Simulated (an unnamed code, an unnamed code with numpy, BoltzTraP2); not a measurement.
# Carriers in Mg2TeS (invented, CuAu-ordered zincblende type), part 3 of 4

Wanted: the gap, valleys, effective masses and constant-relaxation-time transport of Mg2TeS (invented, CuAu-ordered zincblende type).

unnamed code; DFT LDA, scalar-relativistic, plane waves, PAW.

So far, gap on the ground-state mesh (eV): step 2 (a first look on a coarse mesh) 2.58; step 3 (rough relaxation) 1.53; step 4 (relaxation) 1.58; step 5 (tight relaxation) 1.60. The relaxed cell has a = 4.249, c = 5.897 Å (conventional setting).

## Step 6: Bands over the whole zone

Transport needs the bands over the whole zone. They are solved at fixed density on 14×14×10 points, with empty bands.

input.yaml

```yaml
crystal:
  lattice:
    - [4.2493709226, 0.0, 0.0]
    - [0.0, 4.2493709226, 0.0]
    - [0.0, 0.0, 5.8973365061]
  atoms:
    - { symbol: S, position: [0.0, 0.0, 0.0] }
    - { symbol: Te, position: [0.5, 0.5, 0.5] }
    - { symbol: Mg, position: [0.0, 0.5, 0.213701923] }
    - { symbol: Mg, position: [0.5, 0.0, 0.786298077] }
kpoints:
  mp_grid: { grid: [6, 6, 6] }
  band_path:
    path:
      - [[0.0, 0.0, 0.0], [0.0, 0.5, 0.0], [0.5, 0.5, 0.0], [0.0, 0.0, 0.0], [0.0, 0.0, 0.5], [0.0, 0.5, 0.5], [0.5, 0.5, 0.5], [0.0, 0.0, 0.5]]
      - [[0.0, 0.5, 0.0], [0.0, 0.5, 0.5]]
      - [[0.5, 0.5, 0.0], [0.5, 0.5, 0.5]]
    npoints: 8
hamiltonian:
  xc: lda
scf:
  occupations: { method: gaussian, width: 0.01 }
  n_extra_bands: 10
output:
  eigenvalues: true
  boltztrap: { nscf_kmesh: [14, 14, 10] }
checkpoint:
  read: start.run
  write: ck
  compress: false
  write_wavefunctions: false
  write_every: 100000
```

Command:

```sh
$ dft run input.yaml --threads 2 --pin off --max-ram 5120MiB --backend cpu --events-out ev --progress --plain --runs-dir out
```

Numbers of over 12 decimals in the logs are rounded to 6 here.

Log:

```text
[...]
Crystal: 4 atoms, lattice volume = 106.489 Å³
Basis set: ecut = 420 eV, 2051 PW (Γ)
Bands: 31, of which v1, the nominal top of the filled ones, is band 21 counted from 1 (20 counted from 0)
Symmetry: 8 space group operations
[...]
k-points: 40 of 216 (time reversal used)
[...]
SCF iter   1: F=—  HF=-11504.308088 eV  |F-HF|=—  |Δ(HF+E_count)|=         —  Δρ=5.87e-7  dr2=3.74e-10  ethr=1.22e-7  ⟨swp⟩=3.9  Hψ=10175  notcnv=0
eigensolver tolerance schedule: the retry pair's looser diagonalisation over-reported the residual by 137387.68 of it (diagonalisation noise at an unbounded share of the residual, at the tolerance the schedule requests for it); recorded, not acted on — ethr = c·dr2/N_el stays at c = 1.0e-1
[...]
SCF iter   2: F=-11504.308089 eV  HF=-11504.308089 eV  |F-HF|=1.71e-10  |Δ(HF+E_count)|=   1.20e-7  Δρ=3.79e-7  dr2=1.81e-10  ethr=1.00e-12  ⟨swp⟩=7.1  Hψ=5429  notcnv=0
SCF 1 converged in 2 iterations: F = -11504.308089 eV  dr2 = 1.81e-10
[...]
NSCF: frozen V_eff on 75 k-points
[...]
SCF converged after 2 iterations
Free energy (F): -11504.308089 eV
[...]
Internal energy: -11504.308089 eV  (E = F + TS)
E sigma→0 (E₀):  -11504.308089 eV
Fermi energy:    5.418668 eV
[...]
--- Band table (eV; the first three rows and the last of 40) ---
  k-point 0: bands = [... 17 lower, 2.4244, 4.0982, 4.5456, 4.5456, 6.2174, 7.8948, 8.3629, 10.7128, ... 6 higher]
  k-point 1: bands = [... 17 lower, 2.4548, 3.6538, 4.4734, 4.4734, 6.7042, 8.1615, 8.4690, 10.4380, ... 6 higher]
  k-point 2: bands = [... 17 lower, 2.5211, 2.8725, 4.3271, 4.3271, 7.5751, 8.7465, 8.8294, 9.8059, ... 6 higher]
  k-point 39: bands = [... 17 lower, 2.3021, 2.3021, 2.4111, 2.7067, 9.0429, 9.1182, 10.4243, 10.4243, ... 6 higher]
```

Run time: 47 s. Hardware: 2 threads of AMD EPYC 7R13 (Zen 3), shared host; peak memory 0.61 GiB.

The electronic bands at the labelled points (eV, zero at the Fermi level of the run; v1 is the highest filled band, c1 the lowest empty one):

```tsv
point	v4	v3	v2	v1	c1	c2	c3	c4
Γ	-2.99	-1.32	-0.87	-0.87	0.80	2.48	2.94	5.29
halfway	-2.85	-2.47	-1.77	-0.85	1.90	3.42	4.47	4.91
X	-3.04	-2.68	-2.68	-0.86	3.38	3.64	4.49	4.96
halfway	-2.96	-2.64	-2.46	-1.89	2.32	3.29	3.93	4.19
M	-2.79	-2.39	-2.39	-2.14	1.35	2.16	3.09	3.09
halfway	-3.47	-2.45	-1.95	-1.78	2.42	3.75	4.23	5.25
Γ	-2.99	-1.32	-0.87	-0.87	0.80	2.48	2.94	5.29
halfway	-2.93	-2.15	-1.02	-1.02	1.72	3.04	3.18	4.71
Z	-2.86	-2.86	-1.17	-1.17	2.72	3.59	3.71	4.04
halfway	-2.77	-2.15	-1.68	-0.99	2.80	3.69	4.38	5.08
R	-2.66	-1.74	-1.63	-0.80	2.08	3.27	4.66	5.18
halfway	-3.44	-2.21	-2.09	-2.04	3.39	3.66	4.21	4.70
A	-3.12	-3.12	-3.01	-2.71	3.62	3.70	5.01	5.01
halfway	-3.46	-2.40	-1.88	-1.49	3.50	4.15	4.21	4.87
Z	-2.86	-2.86	-1.17	-1.17	2.72	3.59	3.71	4.04
jump to X	-3.04	-2.68	-2.68	-0.86	3.38	3.64	4.49	4.96
halfway	-2.67	-2.30	-2.11	-0.83	2.72	3.65	4.30	4.84
R	-2.66	-1.74	-1.63	-0.80	2.08	3.27	4.66	5.18
jump to M	-2.79	-2.39	-2.39	-2.14	1.35	2.16	3.09	3.09
halfway	-2.90	-2.73	-2.73	-2.46	2.28	2.76	3.81	3.81
A	-3.12	-3.12	-3.01	-2.71	3.62	3.70	5.01	5.01
```

The path shows an indirect gap of 1.60 eV (valence top at R, conduction bottom at Γ). The least direct gap is 1.67 eV.

## Step 7: Locating the extrema

An extremum need not lie on a mesh point. Small steps around each candidate give slope and curvature, and a Newton step moves towards the true extremum.

input.yaml, the sections that differ from step 6:

```yaml
kpoints:
  mp_grid: { grid: [6, 6, 6] }
output:
  eigenvalues: true
  eigenstates:
    kpoints:
      - [0.0, 0.285714286, 0.0]
      - [0.035714286, 0.285714286, 0.0]
      - [0.0, 0.321428571, 0.0]
      - [0.0, 0.285714286, 0.049564786]
      - [0.025253814, 0.310968099, 0.0]
      - [0.025253814, 0.260460472, 0.0]
      - [0.025253814, 0.285714286, 0.035047596]
      - [0.025253814, 0.285714286, -0.035047596]
      - [0.0, 0.310968099, 0.035047596]
      - [0.0, 0.310968099, -0.035047596]
      - [-0.035714286, 0.285714286, 0.0]
      - [0.0, 0.25, 0.0]
      - [0.0, 0.285714286, -0.049564786]
      - [-0.025253814, 0.260460472, 0.0]
      - [-0.025253814, 0.310968099, 0.0]
      - [-0.025253814, 0.285714286, -0.035047596]
      - [-0.025253814, 0.285714286, 0.035047596]
      - [0.0, 0.260460472, -0.035047596]
      - [0.0, 0.260460472, 0.035047596]
# crystal, hamiltonian, scf, checkpoint: as in step 6
```

Log:

```text
[...]
Crystal: 4 atoms, lattice volume = 106.489 Å³
Basis set: ecut = 420 eV, 2051 PW (Γ)
Bands: 31, of which v1, the nominal top of the filled ones, is band 21 counted from 1 (20 counted from 0)
Symmetry: 8 space group operations
[...]
k-points: 40 of 216 (time reversal used)
[...]
SCF iter   2: F=-11504.308089 eV  HF=-11504.308089 eV  |F-HF|=1.71e-10  |Δ(HF+E_count)|=   1.20e-7  Δρ=3.79e-7  dr2=1.81e-10  ethr=1.00e-12  ⟨swp⟩=7.1  Hψ=5429  notcnv=0
SCF 1 converged in 2 iterations: F = -11504.308089 eV  dr2 = 1.81e-10
[...]
SCF converged after 2 iterations
Free energy (F): -11504.308089 eV
[...]
Internal energy: -11504.308089 eV  (E = F + TS)
E sigma→0 (E₀):  -11504.308089 eV
Fermi energy:    5.418668 eV
[...]
--- Band table (eV; the first three rows and the last of 40) ---
  k-point 0: bands = [... 17 lower, 2.4244, 4.0982, 4.5456, 4.5456, 6.2174, 7.8948, 8.3629, 10.7128, ... 6 higher]
  k-point 1: bands = [... 17 lower, 2.4548, 3.6538, 4.4734, 4.4734, 6.7042, 8.1615, 8.4690, 10.4380, ... 6 higher]
  k-point 2: bands = [... 17 lower, 2.5211, 2.8725, 4.3271, 4.3271, 7.5751, 8.7465, 8.8294, 9.8059, ... 6 higher]
  k-point 39: bands = [... 17 lower, 2.3021, 2.3021, 2.4111, 2.7067, 9.0429, 9.1182, 10.4243, 10.4243, ... 6 higher]
```

Run time: 11 s. Hardware: 2 threads; peak memory 0.41 GiB; 20 s of CPU time.

## Step 8: Search between mesh points

input.yaml, the sections that differ from step 7:

```yaml
output:
  eigenvalues: true
  eigenstates:
    kpoints:
      - [0.0, 0.307020938, 0.0]
      - [0.011904762, 0.307020938, 0.0]
      - [0.0, 0.318925699, 0.0]
      - [0.0, 0.307020938, 0.016521595]
      - [0.008417938, 0.315438875, 0.0]
      - [0.008417938, 0.298603, 0.0]
      - [0.008417938, 0.307020938, 0.011682532]
      - [0.008417938, 0.307020938, -0.011682532]
      - [0.0, 0.315438875, 0.011682532]
      - [0.0, 0.315438875, -0.011682532]
      - [-0.011904762, 0.307020938, 0.0]
      - [0.0, 0.295116176, 0.0]
      - [0.0, 0.307020938, -0.016521595]
      - [-0.008417938, 0.298603, 0.0]
      - [-0.008417938, 0.315438875, 0.0]
      - [-0.008417938, 0.307020938, -0.011682532]
      - [-0.008417938, 0.307020938, 0.011682532]
      - [0.0, 0.298603, -0.011682532]
      - [0.0, 0.298603, 0.011682532]
# crystal, kpoints, hamiltonian, scf, checkpoint: as in step 7
```

Log:

```text
[...]
Crystal: 4 atoms, lattice volume = 106.489 Å³
Basis set: ecut = 420 eV, 2051 PW (Γ)
Bands: 31, of which v1, the nominal top of the filled ones, is band 21 counted from 1 (20 counted from 0)
Symmetry: 8 space group operations
[...]
k-points: 40 of 216 (time reversal used)
[...]
--- Band table (eV; the first three rows and the last of 40) ---
  k-point 0: bands = [... 17 lower, 2.4244, 4.0982, 4.5456, 4.5456, 6.2174, 7.8948, 8.3629, 10.7128, ... 6 higher]
  k-point 1: bands = [... 17 lower, 2.4548, 3.6538, 4.4734, 4.4734, 6.7042, 8.1615, 8.4690, 10.4380, ... 6 higher]
  k-point 2: bands = [... 17 lower, 2.5211, 2.8725, 4.3271, 4.3271, 7.5751, 8.7465, 8.8294, 9.8059, ... 6 higher]
  k-point 39: bands = [... 17 lower, 2.3021, 2.3021, 2.4111, 2.7067, 9.0429, 9.1182, 10.4243, 10.4243, ... 6 higher]
[key lines of the parts left out:]
SCF converged after 2 iterations
Free energy (F): -11504.308089 eV
Fermi energy:    5.418668 eV
```

Elapsed: 8.7 s, on 2 threads; peak memory 0.42 GiB.

## Step 9: Effective masses

Central differences along 13 directions give the curvature at each extremum. Two step lengths are used, which the caption names.

input.yaml, the sections that differ from step 8:

```yaml
output:
  eigenvalues: true
  eigenstates:
    kpoints:
      - [0.0, 0.0, 0.0]
      - [0.005410467, 0.0, 0.0]
      - [0.0, 0.005410467, 0.0]
      - [0.0, 0.0, 0.007508722]
      - [0.003825778, 0.003825778, 0.0]
      - [0.003825778, -0.003825778, 0.0]
      - [0.003825778, 0.0, 0.005309468]
      - [0.003825778, 0.0, -0.005309468]
      [... 204 more points cut here ...]
# crystal, kpoints, hamiltonian, scf, checkpoint: as in step 8
```

Log:

```text
[...]
Crystal: 4 atoms, lattice volume = 106.489 Å³
Basis set: ecut = 420 eV, 2051 PW (Γ)
Bands: 31, of which v1, the nominal top of the filled ones, is band 21 counted from 1 (20 counted from 0)
Symmetry: 8 space group operations
[...]
k-points: 40 of 216 (time reversal used)
[...]
SCF iter   2: F=-11504.308089 eV  HF=-11504.308089 eV  |F-HF|=1.71e-10  |Δ(HF+E_count)|=   1.20e-7  Δρ=3.79e-7  dr2=1.81e-10  ethr=1.00e-12  ⟨swp⟩=7.1  Hψ=5429  notcnv=0
SCF 1 converged in 2 iterations: F = -11504.308089 eV  dr2 = 1.81e-10
[...]
SCF converged after 2 iterations
Free energy (F): -11504.308089 eV
[...]
Internal energy: -11504.308089 eV  (E = F + TS)
E sigma→0 (E₀):  -11504.308089 eV
Fermi energy:    5.418668 eV
[...]
--- Band table (eV; the first three rows and the last of 40) ---
  k-point 0: bands = [... 17 lower, 2.4244, 4.0982, 4.5456, 4.5456, 6.2174, 7.8948, 8.3629, 10.7128, ... 6 higher]
  k-point 1: bands = [... 17 lower, 2.4548, 3.6538, 4.4734, 4.4734, 6.7042, 8.1615, 8.4690, 10.4380, ... 6 higher]
  k-point 2: bands = [... 17 lower, 2.5211, 2.8725, 4.3271, 4.3271, 7.5751, 8.7465, 8.8294, 9.8059, ... 6 higher]
  k-point 39: bands = [... 17 lower, 2.3021, 2.3021, 2.4111, 2.7067, 9.0429, 9.1182, 10.4243, 10.4243, ... 6 higher]
```

Run time: 42 s. Hardware: 2 threads; peak memory 0.61 GiB; 83 s of CPU time.

This step gave:

```yaml
gap: 1.598 eV
least_direct_gap_at_the_extrema: 1.672 eV
```

Principal masses from central differences at 0.008 and 0.03 1/Å; none where several bands meet, where no mass tensor could be fitted or where the gap at the point is too small for a parabola. Band extrema:

```tsv
band	point	k1	k2	k3	valleys in the zone	degeneracy	E - E_VBM (eV)	direct gap there (eV)	m1 (m_e)	m2 (m_e)	m3 (m_e)	DOS mass of one valley (m_e)	conductivity mass (m_e)	non-parabolicity (1/eV)
conduction	Γ	0	0	0	1	1	1.598	1.672	0.198	0.279	0.279	0.249	0.245	-
conduction	M	-0.5	-0.5	0	1	1	2.152	3.497	0.248	0.476	0.476	0.383	0.365	-
valence	R	0	-0.5	-0.5	2	1	0	2.882	0.211	2.03	6.86	1.43	0.558	-
valence	(0,0.3,0)	0	0.3006	0	4	1	-0.0545	3.062	0.264	5.6	16.8	2.92	0.746	-
```

Cartesian directions of the cell. Directional masses, by row:

```tsv
band	point	branch from the edge	offset from the edge (eV)	m along 100 (m_e)	m along 010 (m_e)	m along 001 (m_e)	m along 110 (m_e)	m along 101 (m_e)	m along 011 (m_e)	m along 111 (m_e)
conduction	Γ	1	0	0.279	0.279	0.198	0.279	0.231	0.231	0.245
conduction	M	1	0	0.476	0.476	0.248	0.476	0.326	0.326	0.365
valence	R	1	0	0.211	2.03	6.85	0.382	0.409	3.13	0.558
valence	(0,0.3,0)	1	0	0.264	16.8	5.6	0.52	0.505	8.38	0.747
```

The refined gap is 1.598 eV, within a few meV of the value on the ground-state mesh. Spin–orbit coupling is left out, and with these heavy atoms it can move the edges and change the masses.

## Step 10: Boltzmann transport at constant relaxation time

The bands are interpolated by star functions and summed on a fine mesh. With rigid bands and one relaxation time τ, the Seebeck coefficient is free of τ and the conductivities scale with it.

This step: DFT LDA, scalar-relativistic, plane waves, PAW (unnamed code with numpy post-processing).

Numbers from this step:

| Quantity | Value |
| --- | --- |
| hole density-of-states mass at 300 K | 3.51 m_e, all valleys |
| electron density-of-states mass at 300 K | 0.255 m_e, all valleys; rough where light |
| gap used | 1.598 eV |

Rigid bands, constant relaxation time; rows that the mesh does not resolve are left out; y agrees with x. Transport, by row, the first 40 of 47 rows:

```tsv
T (K)	doping (cm^-3, + holes)	mu - E_VBM (eV)	S x (uV/K)	S z (uV/K)	sigma/tau x (1/(Ω m s))	sigma/tau z (1/(Ω m s))	kappa_e/tau x (W/(m K s))	kappa_e/tau z (W/(m K s))	S² sigma/tau x (W/(m K² s))	S² sigma/tau z (W/(m K² s))	R_H, B along z (cm³/C)	Lorenz number (1e-8 V²/K²)	conductivity mass (m_e)	minority/majority carriers	mean S with tau ~ 1/DOS (uV/K)
300	-1.00e21	2.447	-17.1	-18.1	5.11e19	7.60e19	3.74e14	5.51e14	1.49e10	2.49e10	-0.00608	2.43	0.474	1.30e-42	-4.3
300	-3.00e20	2.104	-22.3	-22.2	1.94e19	2.72e19	1.42e14	1.99e14	9.64e9	1.34e10	-0.0207	2.45	0.385	2.40e-36	-0.7
300	-1.00e20	1.867	-39.4	-39.3	7.64e18	1.08e19	5.44e13	7.63e13	1.19e10	1.67e10	-0.0624	2.37	0.324	7.00e-32	-17.8
300	-3.00e19	1.724	-79.4	-79.1	2.58e18	3.64e18	1.71e13	2.42e13	1.63e10	2.28e10	-0.208	2.21	0.288	6.00e-29	-48.4
300	-1.00e19	1.652	-140.5	-140.4	9.07e17	1.28e18	5.57e12	7.87e12	1.79e10	2.53e10	-0.627	2.05	0.273	2.90e-27	-100.4
300	-3.00e18	1.604	-228.2	-228	2.80e17	3.96e17	1.61e12	2.28e12	1.46e10	2.06e10	-2.09	1.92	0.265	6.30e-26	-182.6
300	-1.00e18	1.57	-317.8	-317.7	9.42e16	1.33e17	5.28e11	7.46e11	9.51e9	1.35e10	-6.25	1.87	0.263	7.00e-25	-270.2
300	-1.00e17	1.508	-513.9	-513.8	9.46e15	1.34e16	5.23e10	7.39e10	2.50e9	3.54e9	-62.5	1.84	0.262	7.70e-23	-465.2
300	1.00e17	0.1915	884.2	908.2	5.89e15	2.29e14	3.23e10	1.56e9	4.61e9	1.89e8	14.1	1.83	0.704	7.70e-23	800.4
300	1.00e18	0.132	685.9	709.9	5.89e16	2.29e15	3.23e11	1.56e10	2.77e10	1.15e9	1.41	1.83	0.704	7.70e-25	602.2
300	3.00e18	0.1035	591.4	615.5	1.77e17	6.86e15	9.67e11	4.67e10	6.18e10	2.60e9	0.47	1.83	0.704	8.60e-26	507.8
300	1.00e19	0.0721	488.1	512.6	5.88e17	2.29e16	3.21e12	1.55e11	1.40e11	6.01e9	0.14	1.83	0.705	7.60e-27	405.3
300	3.00e19	0.043	394.9	420.3	1.76e18	6.85e16	9.55e12	4.57e11	2.74e11	1.21e10	0.0463	1.82	0.707	8.20e-28	314.1
300	1.00e20	0.0093	295.5	323.5	5.81e18	2.28e17	3.10e13	1.45e12	5.07e11	2.38e10	0.0134	1.79	0.714	6.70e-29	222
300	3.00e20	-0.0254	209.5	240.9	1.71e19	6.95e17	8.81e13	3.95e12	7.49e11	4.03e10	0.00407	1.72	0.729	5.80e-30	156.6
300	1.00e21	-0.0768	118	141.9	5.44e19	2.60e18	2.82e14	1.25e13	7.59e11	5.24e10	9.91e-4	1.72	0.758	2.40e-31	108.6
600	-1.00e21	2.441	-34	-36.2	5.08e19	7.53e19	7.35e14	1.09e15	5.87e10	9.86e10	-0.00609	2.41	0.478	1.80e-21	-7.3
600	-3.00e20	2.094	-47	-48	1.92e19	2.70e19	2.84e14	4.04e14	4.24e10	6.21e10	-0.0207	2.48	0.388	5.00e-18	-4.7
600	-1.00e20	1.857	-77.8	-77.4	7.49e18	1.06e19	1.01e14	1.42e14	4.53e10	6.33e10	-0.0626	2.25	0.331	1.40e-15	-39.1
600	-3.00e19	1.704	-142.1	-141.8	2.48e18	3.50e18	3.03e13	4.28e13	5.01e10	7.04e10	-0.209	2.04	0.3	9.30e-14	-95.8
600	-1.00e19	1.616	-220.9	-220.6	8.60e17	1.22e18	9.93e12	1.40e13	4.20e10	5.91e10	-0.628	1.92	0.288	1.50e-12	-170.3
600	-3.00e18	1.542	-318.2	-317.9	2.62e17	3.71e17	2.94e12	4.15e12	2.65e10	3.75e10	-2.09	1.87	0.283	2.20e-11	-265.5
600	-1.00e18	1.482	-411	-410.7	8.78e16	1.24e17	9.77e11	1.38e12	1.48e10	2.09e10	-6.28	1.85	0.282	2.10e-10	-357.5
600	-1.00e17	1.361	-608.5	-608.2	8.80e15	1.24e16	9.75e10	1.38e11	3.26e9	4.61e9	-62.8	1.84	0.281	2.10e-8	-554.7
600	1.00e17	0.448	957	974.1	5.31e15	2.49e14	4.17e10	1.87e9	4.86e9	2.36e8	10.6	1.31	0.778	2.10e-8	925.3
600	1.00e18	0.3289	758.6	775.7	5.31e16	2.49e15	4.17e11	1.87e10	3.05e10	1.50e9	1.06	1.31	0.778	2.10e-10	726.9
600	3.00e18	0.2721	663.9	681	1.59e17	7.48e15	1.25e12	5.61e10	7.02e10	3.47e9	0.353	1.31	0.778	2.40e-11	632.3
600	1.00e19	0.2096	560.2	577.2	5.30e17	2.49e16	4.17e12	1.87e11	1.66e11	8.31e9	0.106	1.31	0.779	2.10e-12	528.8
600	3.00e19	0.1523	465.6	482.5	1.59e18	7.48e16	1.25e13	5.60e11	3.45e11	1.74e10	0.0351	1.31	0.779	2.30e-13	435
600	1.00e20	0.0883	362.2	378.7	5.28e18	2.50e17	4.17e13	1.87e12	6.93e11	3.59e10	0.0104	1.31	0.782	2.00e-14	333.9
600	3.00e20	0.0264	268.3	283.3	1.57e19	7.57e17	1.25e14	5.62e12	1.13e12	6.07e10	0.00334	1.33	0.79	2.10e-15	245.9
600	1.00e21	-0.0541	165.7	175.2	5.06e19	2.57e18	4.26e14	1.97e13	1.39e12	7.90e10	9.01e-4	1.4	0.815	1.30e-16	155.8
900	-3.00e20	2.077	-72.4	-74.4	1.89e19	2.67e19	4.15e14	6.00e14	9.88e10	1.47e11	-0.0208	2.47	0.394	8.40e-12	-13.7
900	-1.00e20	1.839	-113.5	-113.6	7.28e18	1.02e19	1.44e14	2.05e14	9.39e10	1.32e11	-0.0629	2.21	0.341	5.40e-10	-60.9
900	-3.00e19	1.671	-189.8	-189.6	2.37e18	3.34e18	4.27e13	6.05e13	8.53e10	1.20e11	-0.21	2.01	0.314	1.60e-8	-134
900	-1.00e19	1.561	-274.7	-274.4	8.14e17	1.15e18	1.41e13	1.99e13	6.14e10	8.65e10	-0.631	1.93	0.305	1.90e-7	-217
900	-3.00e18	1.459	-374.7	-374.5	2.47e17	3.49e17	4.20e12	5.95e12	3.47e10	4.89e10	-2.1	1.89	0.301	2.40e-6	-316.1
900	-1.00e18	1.371	-468.3	-468	8.26e16	1.17e17	1.40e12	1.98e12	1.81e10	2.55e10	-6.31	1.89	0.3	2.30e-5	-409.4
900	-1.00e17	1.191	-663.1	-665.7	8.30e15	1.17e16	1.88e11	2.01e11	3.65e9	5.19e9	-62.8	2.26	0.299	0.0023	-607
900	1.00e17	0.7197	978.3	783	4.89e15	2.71e14	1.31e11	1.07e11	4.68e9	1.66e8	8.74	4.08	0.843	0.0023	429.9
```

Mean of the diagonal. Table of Seebeck coefficient by p-type doping:

```tsv
p-type doping (cm^-3)	300 K (μV/K)	600 K (μV/K)	900 K (μV/K)
1.0e17	892	963	913
1.0e18	694	764	792
3.0e18	599	670	698
1.0e19	496	566	594
3.0e19	403	471	500
1.0e20	305	368	396
3.0e20	220	273	301
1.0e21	126	169	196
```

The density of states has structure finer than the step of the table below, so its rows give means over 0.1 eV, whole bins alone (the curve runs from -1.5 to 3.08 eV). Peaks (eV: height): -1.38: 5.10, -1.08: 4, -0.32: 2.83, -0.10: 2.66.

Density of states against energy, zero at the valence-band maximum; means over each step:

```tsv
energy (eV)	density of states (states/eV/cell)
-1.4	4.27
-1.3	3.81
-1.2	3.43
-1.1	3.62
-1.0	3.38
-0.9	3.31
-0.8	2.60
-0.7	2.14
-0.6	1.96
-0.5	1.82
-0.4	2.14
-0.3	2.48
-0.2	2.23
-0.1	2.33
0.0	0.344
0.1	0
0.2	0
0.3	0
0.4	0
0.5	0
0.6	0
0.7	0
0.8	0
0.9	0
1.0	0
1.1	0
1.2	0
1.3	0
1.4	0
1.5	0
1.6	0.00790
1.7	0.0325
1.8	0.0530
1.9	0.0729
2.0	0.0913
2.1	0.113
2.2	0.172
2.3	0.237
2.4	0.288
2.5	0.349
2.6	0.415
2.7	0.474
2.8	0.557
2.9	0.672
3.0	0.891
```

Settings: bands on 14×14×10 points, 1383 star functions (5 a point), sums on 81×81×60; no shift of the gap.

The thermal density-of-states mass of electrons, 0.26 mₑ, agrees with 0.25 mₑ from the curvature and the valley count.

(Continued in part 4 of 4.)

[Launcher and loader lines and one remark on files are left out of these logs.]

[Logs are printed without paths, hosts, clocks, repeated set-up lines and the standing remarks that a program may print on its own settings, such as how far it seeks lower states.]

[Hosts, paths, dates, database ids (printed as entryN), source tags and the programs' standing remarks are cut or masked in the printed files.]
